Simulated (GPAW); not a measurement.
# A GW run on MoS2 (2H monolayer) in GPAW, with inputs changed

Aim: change inputs of a GW run on MoS2 (2H monolayer) and see what moves.

Program: GPAW 26.7.0. Level of theory: PBE and many-body steps on it, plane waves. Results are calculated unless marked as measured.

## (1) Set-up

The cell holds 3 atoms: 1 Mo and 2 S. Its edges and angles: a = 3.183 Å, b = 3.183 Å, c = 14.400 Å, α = 90.0°, β = 90.0°, γ = 120.0°. Vacuum lies along c.

As a file:

```xyz
3
Lattice="3.1826 0.0000 0.0000 -1.5913 2.7562 0.0000 0.0000 0.0000 14.4000" Properties=species:S:1:pos:R:3
Mo    0.0000    1.8375    7.2000
S     1.5913    0.9187    8.7634
S     1.5913    0.9187    5.6366
```

The structure was relaxed with PBE. The runs that relaxed it are not among those shown.

## (2) Base

This step: GPAW 26.7.0; G0W0 on PBE, plane waves, PAW.

Now the one-shot GW correction: screening in the RPA, then the self-energy of the levels asked for.

Contents of run.py:

```python
import json
import numpy as np
from gpaw.mpi import world
from gpaw.response.g0w0 import G0W0

gw = G0W0('full.gpw',
    filename='gw',
    kpts=[0, 6],
    bands=(11, 15),
    ecut=24,
    nbands=33,
    truncation='2D',
    integrate_gamma='sphere',
    q0_correction=True,
    frequencies={'type': 'nonlinear', 'domega0': 0.15, 'omega2': 15.0},
    eta=0.1,
    nblocksmax=True)
gw.calculate()
res = {mode: {k: v for k, v in r.items() if k != 'sigma_eskwn'}
       for mode, r in gw.all_results.items()}

if world.rank == 0:
    with open('result.json', 'w') as f:
        json.dump(res, f, default=lambda x: x.tolist())
```

The run is started by

```sh
> mpirun -n 8 gpaw python run.py
```

Numbers of over 12 decimals in the logs are rounded to 6 here.

The program printed:

```text
Using integrator: PointIntegrator
NonLinearFrequencyDescriptor(from 0.000 to 78.187 eV, 166 points)
Nonperiodic BCs:  [False False  True]
Using integrator: PointIntegrator
NonLinearFrequencyDescriptor(from 0.000 to 78.187 eV, 166 points)
Nonperiodic BCs:  [False False  True]
Applying analytical 2D correction to W:
    Evaluating Gamma point contribution to W on a 19x19x1 grid
  ___  _ _ _
 |   || | | |
 | | || | | |
 |__ ||_____|
 |___|

BZ k-points: Symmetries present (total): 12

  [... matrices ...]
81 k-points: 9 x 9 x 1 Monkhorst-Pack grid
12 k-points in the irreducible part of the Brillouin zone
       k-points in crystal coordinates                weights
   0:     0.00000000    0.00000000    0.00000000          1/81
   1:     0.11111111    0.00000000    0.00000000          6/81
   2:     0.22222222   -0.11111111    0.00000000          6/81
   3:     0.22222222    0.00000000    0.00000000          6/81
   4:     0.33333333   -0.11111111    0.00000000         12/81
   5:     0.33333333    0.00000000    0.00000000          6/81
   6:     0.33333333    0.33333333    0.00000000          2/81
   7:     0.44444444   -0.22222222    0.00000000          6/81
   8:     0.44444444   -0.11111111    0.00000000         12/81
   9:     0.44444444    0.00000000    0.00000000          6/81
          ...
  11:     0.44444444    0.44444444    0.00000000          6/81

Distributing spins, k-points and bands (1 x 2 x 4) over 2 processes
Number of blocks: 4

Quasi particle states:
k-points (IBZ indices): [0, 6]
Band range: (11, 15)
  [... matrices ...]
Computational parameters:
Plane wave cut-off: 24 eV
Number of bands: 33
Coulomb cutoff: 2D
Broadening: 0.1 eV

fxc modes: GW
Kernel: RPA
Using full-frequency real axis integration
Summing all q:

Calculating screened Coulomb potential
2D Coulomb truncation
NonLinearFrequencyDescriptor(from 0.000 to 78.187 eV, 166 points)
Removing empty qpoint cache files...

Calculating chi0 body with:
    Ground state adapter containing:
    Number of spins: 1
    Number of kpoints: 81
    Number of irreducible kpoints: 12
    Number of completely occupied states: 13
    Number of partially occupied states: 13
    Occupied states memory: 3.65625 M / cpu

    Linear response parametrization:
    q_c: [0.0, 0.0, 0.0]
    Number of frequency points: 166
    Planewave cutoff: 24.0
    Number of bands: 33
    Number of planewaves: 41
    Broadening (eta): 0.1
    comm.size: 8
    kncomm.size: 2
    blockcomm.size: 4

    Memory estimate of potentially large arrays:
        chi0_wGG: 1.064476 M / cpu
Integrating chi0 body.

Symmetries of q_c:
    Direct symmetries (Uq -> q): 12
    Indirect symmetries (TUq -> q): 12
In total 24 allowed symmetries.

  [... matrices ...]
12 groups of equivalent kpoints. 85.185185% reduction.

Integral kind: spectral function
Integrating chi0 head and wings.

Symmetries of q_c:
    Direct symmetries (Uq -> q): 12
    Indirect symmetries (TUq -> q): 12
In total 24 allowed symmetries.

  [... matrices ...]
12 groups of equivalent kpoints. 85.185185% reduction.

Integral kind: spectral function wings

Calculating chi0 body with:
    Ground state adapter containing:
    Number of spins: 1
    Number of kpoints: 81
    Number of irreducible kpoints: 12
    Number of completely occupied states: 13
    Number of partially occupied states: 13
    Occupied states memory: 3.65625 M / cpu

[... the further q-points ...]

Results:
f:      Occupation numbers
eps:     KS-eigenvalues [eV]
vxc:     KS vxc [eV]
exx:     Exact exchange [eV]
sigma:   Self-energies [eV]
dsigma:  Self-energy derivatives
Z:       Renormalization factors
qp:      QP-energies [eV]

k-point 0 (0): (0.000, 0.000, 0.000)                GW
band       f     eps     vxc     exx   sigma  dsigma       Z      qp
                                                                   GW
  11   1.000  -1.715 -18.574 -20.160   2.479  -0.357   0.737  -1.057
  12   1.000  -0.245 -17.711 -18.646   1.814  -0.356   0.738   0.403
  13   0.000   2.515 -18.499 -13.739  -2.341  -0.352   0.740   4.304
  14   0.000   2.515 -18.499 -13.739  -2.342  -0.352   0.740   4.303

k-point 1 (6): (0.333, 0.333, 0.000)                GW
band       f     eps     vxc     exx   sigma  dsigma       Z      qp
                                                                   GW
  11   1.000  -2.366 -16.842 -19.843   3.374  -0.416   0.706  -2.103
  12   1.000  -0.256 -18.930 -19.229   1.495  -0.347   0.742   0.633
  13   0.000   1.410 -20.597 -16.278  -1.807  -0.365   0.733   3.251
  14   0.000   2.809 -17.958 -12.765  -2.819  -0.358   0.736   4.556
```

Elapsed: 30 s, on 8 MPI ranks of Intel Xeon Platinum 8375C at 2.90GHz (Ice Lake), shared host; peak memory 2.9 GiB; 3.9 min of CPU time.

This step gave:

- G0W0 gap on the points computed: 2.618 eV
- least direct G0W0 gap on the computed points: 2.618 eV
- Z at the valence top: 0.7424
- Z at the conduction bottom: 0.7327
- starting gap on the mesh: 1.655 eV
- k of the valence top: 0.3333, 0.3333, 0
- k of the conduction bottom: 0.3333, 0.3333, 0

The gap on the mesh goes from 1.65 eV to 2.62 eV, a correction of +0.96 eV.

## (3) Unknown treatment of q = 0

Edit run.py of step 2 so:

```diff
@@ -9,6 +9,6 @@
     bands=(11, 15),
-    ecut=24,
-    nbands=33,
+    ecut=32,
+    nbands=51,
     truncation='2D',
-    integrate_gamma='sphere',
+    integrate_gamma='analytic',
     q0_correction=True,
```

The run is started by

```sh
> mpirun -n 8 gpaw python run.py
```

The program printed:

```text

--- the script ended with ---
KeyError: 'analytic'
```

It took 12 s on 8 MPI ranks; peak memory 0.95 GiB.

The run stopped with an error after 12 s.

The fault put into this input: unknown treatment of q = 0.

## (4) Side by side

Times are wall times on 8 MPI ranks of Intel Xeon Platinum 8375C at 2.90GHz (Ice Lake), shared host, good to a factor of about two.

```
 run   mesh  bands  screening cutoff (eV)  DFT gap (eV)  gap on the mesh (eV)  direct (eV)  time
base  9×9×1     33                     24         1.655                 2.618        2.618  30 s
```

## (5) What came out

| Property | Result |
| --- | --- |
| base | 2.618 eV |
| known limits | not at the basis limit; no spin-orbit coupling |

In words: Bands and cutoff are finite, so the gap is not at the basis limit. The miss can reach some tenths of an eV and take either sign; the mesh is an error of its own. These stock PAW sets were not made for GW. In the G0W0 run levels were corrected at 2 k points alone, so a gap called «on the mesh» is the least over those, and an edge elsewhere would be missed. Mesh or cutoff lie under what a gap needs, so these runs test behaviour and cost; their gaps are not to be quoted. The many-body steps are scalar-relativistic: spin-orbit coupling is not in them.

[Paths, hosts, dates, memory and timing lines, banners, echoed tables and standing remarks are left out of the program output.]

[Logs are printed without paths, hosts, clocks, repeated set-up lines and the standing remarks that a program may print on its own settings, such as how far it seeks lower states.]

[Runs of the session that timed out or met a known fault of the program may be left out.]

[Hosts, paths, dates, database ids (printed as entryN), source tags and the programs' standing remarks are cut or masked in the printed files.]
